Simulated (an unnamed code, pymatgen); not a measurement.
# Simulating diffraction from Mg₆BRh

Wanted: positions, intensities and indices of the lines of Mg6BRh. The structure is made up (other elements in a known structure type) and was relaxed with DFT (PBE) in that symmetry; it need not be stable.

Library: pymatgen 2026.9.24; kinematic powder X-ray diffraction, neutral independent atoms without anomalous dispersion, Lorentz-polarisation factor of an unpolarised beam without monochromator. For the neutron runs: kinematic powder neutron diffraction, constant wavelength, bound coherent scattering lengths of natural elements, Lorentz factor 1/(sin² θ cos θ), nuclear scattering alone.

## Run 1: Ag Kα (mean) X-rays, λ = 0.560885 Å

Contents of sample.cif:

```cif
data_sample
_cell_length_a 4.06356
_cell_length_b 4.06356
_cell_length_c 8.36239
_cell_angle_alpha 90.0000
_cell_angle_beta 90.0000
_cell_angle_gamma 90.0000
_space_group_name_H-M_alt 'P4/mmm'
_space_group_IT_number 123
loop_
_space_group_symop_operation_xyz
  'x,y,z'
  '-x,-y,-z'
  '-y,x,z'
  'y,-x,-z'
  '-x,-y,z'
  'x,y,-z'
  'y,-x,z'
  '-y,x,-z'
  'x,-y,-z'
  '-x,y,z'
  '-y,-x,-z'
  'y,x,z'
  '-x,y,-z'
  'x,-y,z'
  'y,x,-z'
  '-y,-x,z'
loop_
_atom_site_label
_atom_site_type_symbol
_atom_site_fract_x
_atom_site_fract_y
_atom_site_fract_z
_atom_site_occupancy
  Rh1 Rh 0.000000 0.000000 0.500000 1
  Mg1 Mg 0.000000 0.500000 0.75248 1
  Mg2 Mg 0.500000 0.500000 0.500000 1
  Mg3 Mg 0.500000 0.500000 0.000000 1
  B1 B 0.000000 0.000000 0.000000 1
```

Contents of run.py:

```python
from pymatgen.analysis.diffraction.xrd import XRDCalculator
from pymatgen.io.cif import CifParser

s = CifParser("sample.cif", occupancy_tolerance=1.01).parse_structures(primitive=False)[0]
print(s.composition.formula, "|", len(s), "sites | density %.3f g/cm^3" % s.density)
calc = XRDCalculator(wavelength="AgKa")
pat = calc.get_pattern(s, two_theta_range=(0, 25))
from math import pi
print("  2theta        Q        d        I  hkl")
for tt, d, i, hkls in zip(pat.x, pat.d_hkls, pat.y, pat.hkls):
    if i >= 0.5:
        print(f"{tt:8.3f} {2 * pi / d:8.4f} {d:8.4f} {i:8.2f}  " + " ".join("(" + " ".join(map(str, h["hkl"])) + ")x%d" % h["multiplicity"] for h in hkls))
```

```console
$ python run.py
```

```text
Mg6 B1 Rh1 | 8 sites | density 3.121 g/cm^3
  2theta        Q        d        I  hkl
   3.844   0.7514   8.3624    58.75  (0 0 1)x2
   7.692   1.5027   4.1812     5.81  (0 0 2)x2
   7.915   1.5462   4.0636    10.85  (1 0 0)x4
   8.801   1.7191   3.6549    39.25  (1 0 1)x8
  11.045   2.1562   2.9141     9.39  (1 0 2)x8
  11.202   2.1867   2.8734     4.52  (1 1 0)x4
  11.548   2.2541   2.7875     5.58  (0 0 3)x2
  11.847   2.3122   2.7174    19.65  (1 1 1)x8
  13.602   2.6533   2.3681   100.00  (1 1 2)x8
  14.016   2.7334   2.2986    12.36  (1 0 3)x8
  15.418   3.0054   2.0906    17.66  (0 0 4)x2
  15.868   3.0925   2.0318    32.63  (2 0 0)x4
  16.115   3.1405   2.0007     7.73  (1 1 3)x8
  16.332   3.1824   1.9743     7.97  (2 0 1)x8
  17.353   3.3799   1.8590     2.72  (1 0 4)x8
  17.655   3.4382   1.8274     2.59  (2 0 2)x8
  17.755   3.4575   1.8173     2.55  (2 1 0)x8
  18.173   3.5382   1.7758    12.26  (2 1 1)x16
  19.098   3.7168   1.6905     2.08  (1 1 4)x8
  19.306   3.7568   1.6725     1.09  (0 0 5)x2
  19.374   3.7699   1.6667     3.96  (2 1 2)x16
  19.669   3.8268   1.6419     5.37  (2 0 3)x8
  20.894   4.0626   1.5466     4.09  (1 0 5)x8
  21.231   4.1273   1.5223     7.80  (2 1 3)x16
  22.194   4.3123   1.4570    24.01  (2 0 4)x8
  22.375   4.3469   1.4455     3.87  (1 1 5)x8
  22.513   4.3734   1.4367    11.49  (2 2 0)x4
  22.847   4.4375   1.4159     3.01  (2 2 1)x8
  23.597   4.5811   1.3715     2.21  (2 1 4)x16
  23.823   4.6244   1.3587     1.08  (2 2 2)x8
  23.898   4.6387   1.3545     0.53  (3 0 0)x4
  24.214   4.6991   1.3371     2.59  (3 0 1)x8
[... 1 lines left out ...]
```

It took 1.2 s on 4 threads of Arm Neoverse V2, with other jobs on the host, peak memory 0.16 GiB.

33 lines are printed; the strongest is 112 at 13.60° (d = 2.368 Å).

## Run 2

File run.py:

```python
from pymatgen.analysis.diffraction.xrd import XRDCalculator
from pymatgen.io.cif import CifParser

s = CifParser("sample.cif", occupancy_tolerance=1.01).parse_structures(primitive=False)[0]
print(s.composition.formula, "|", len(s), "sites | density %.3f g/cm^3" % s.density)
calc = XRDCalculator(wavelength="FeKa", debye_waller_factors={"Rh": 40.0, "Mg": 40.0, "B": 40.0})
pat = calc.get_pattern(s, two_theta_range=(10, 95))
print("2theta      d       I   hkl x multiplicity")
for tt, d, i, hkls in zip(pat.x, pat.d_hkls, pat.y, pat.hkls):
    if i >= 0.1:
        print("%7.3f %7.4f %7.2f  " % (tt, d, i) + " ".join("(" + " ".join(map(str, h["hkl"])) + ")x%d" % h["multiplicity"] for h in hkls))
```

```console
$ python run.py
```

```text
Mg6 B1 Rh1 | 8 sites | density 3.121 g/cm^3
2theta      d       I   hkl x multiplicity
 13.304  8.3624  100.00  (0 0 1)x2
 26.791  4.1812    3.97  (0 0 2)x2
 27.582  4.0636    6.90  (1 0 0)x4
 30.738  3.6549   18.44  (1 0 1)x8
 38.831  2.9141    1.78  (1 0 2)x8
 39.403  2.8734    0.80  (1 1 0)x4
 40.670  2.7875    0.84  (0 0 3)x2
 41.767  2.7174    2.56  (1 1 1)x8
 48.291  2.3681    5.26  (1 1 2)x8
 49.848  2.2986    0.52  (1 0 3)x8
 55.207  2.0906    0.32  (0 0 4)x2
 56.948  2.0318    0.45  (2 0 0)x4
```

It took 1.1 s on 4 threads of Arm Neoverse V2 (shared host), peak memory 0.16 GiB.

What went wrong?

The fault: Debye-Waller factor far too large. B = 40 Å² means r.m.s. displacements of 0.71 Å, past melting; high-angle lines vanish. This output isn't the pattern of the compound under the conditions meant.

## Run 3: neutrons of λ = 1.5402 Å (absorption by B left out)

File run.py:

```python
from pymatgen.analysis.diffraction.neutron import NDCalculator
from pymatgen.core import Structure

s = Structure.from_file("sample.cif")
print(s.composition.formula, "|", len(s), "sites | density %.3f g/cm^3" % s.density)
calc = NDCalculator(wavelength=1.5402)
pat = calc.get_pattern(s, two_theta_range=(0, 65))
rows = sorted(zip(pat.y, pat.x, pat.d_hkls, pat.hkls), key=lambda r: -r[0])[:25]
print("the strongest lines\n     I   2theta       d  hkl")
for i, tt, d, hkls in rows:
    print("%6.1f %8.3f %7.4f  " % (i, tt, d) + " ".join("(" + " ".join(map(str, h["hkl"])) + ")x%d" % h["multiplicity"] for h in hkls))
```

```console
$ python run.py
```

```text
Mg6 B1 Rh1 | 8 sites | density 3.121 g/cm^3
the strongest lines
     I   2theta       d  hkl
 100.0   37.955  2.3681  (1 1 2)x8
  42.1   63.814  1.4570  (2 0 4)x8
  37.6   44.547  2.0318  (2 0 0)x4
  20.6   64.827  1.4367  (2 2 0)x4
  19.8   43.229  2.0906  (0 0 4)x2
   0.1   64.386  1.4455  (1 1 5)x8
   0.1   55.943  1.6419  (2 0 3)x8
   0.1   32.926  2.7174  (1 1 1)x8
   0.0   32.076  2.7875  (0 0 3)x2
   0.0   24.327  3.6549  (1 0 1)x8
   0.0   51.400  1.7758  (2 1 1)x16
   0.0   39.148  2.2986  (1 0 3)x8
   0.0   60.778  1.5223  (2 1 3)x16
   0.0   30.647  2.9141  (1 0 2)x8
   0.0   21.849  4.0636  (1 0 0)x4
   0.0   55.040  1.6667  (2 1 2)x16
   0.0   10.568  8.3624  (0 0 1)x2
   0.0   54.833  1.6725  (0 0 5)x2
   0.0   59.726  1.5466  (1 0 5)x8
   0.0   21.227  4.1812  (0 0 2)x2
   0.0   31.092  2.8734  (1 1 0)x4
   0.0   45.277  2.0007  (1 1 3)x8
   0.0   54.200  1.6905  (1 1 4)x8
   0.0   49.847  1.8274  (2 0 2)x8
   0.0   48.945  1.8590  (1 0 4)x8
```

Time and hardware: 1.1 s on 4 threads of Arm Neoverse V2, with other jobs on the host, peak memory 0.16 GiB.

25 lines are printed; the strongest is 112 at 37.95° (d = 2.368 Å).

**Reading.** The cell of run 1 is tetragonal, P4/mmm. In the true structure no condition holds for general hkl: the lattice is primitive. The space group sets no further condition on zones or rows. Absences alone leave P4, P-4, P4/m, P422, P4mm, P-42m, P-4m2 and P4/mmm; intensities must choose among them.

[Logs are printed without paths, hosts, clocks, repeated set-up lines and the standing remarks that a program may print on its own settings, such as how far it seeks lower states.]

[A formula made up here can match a known compound.]
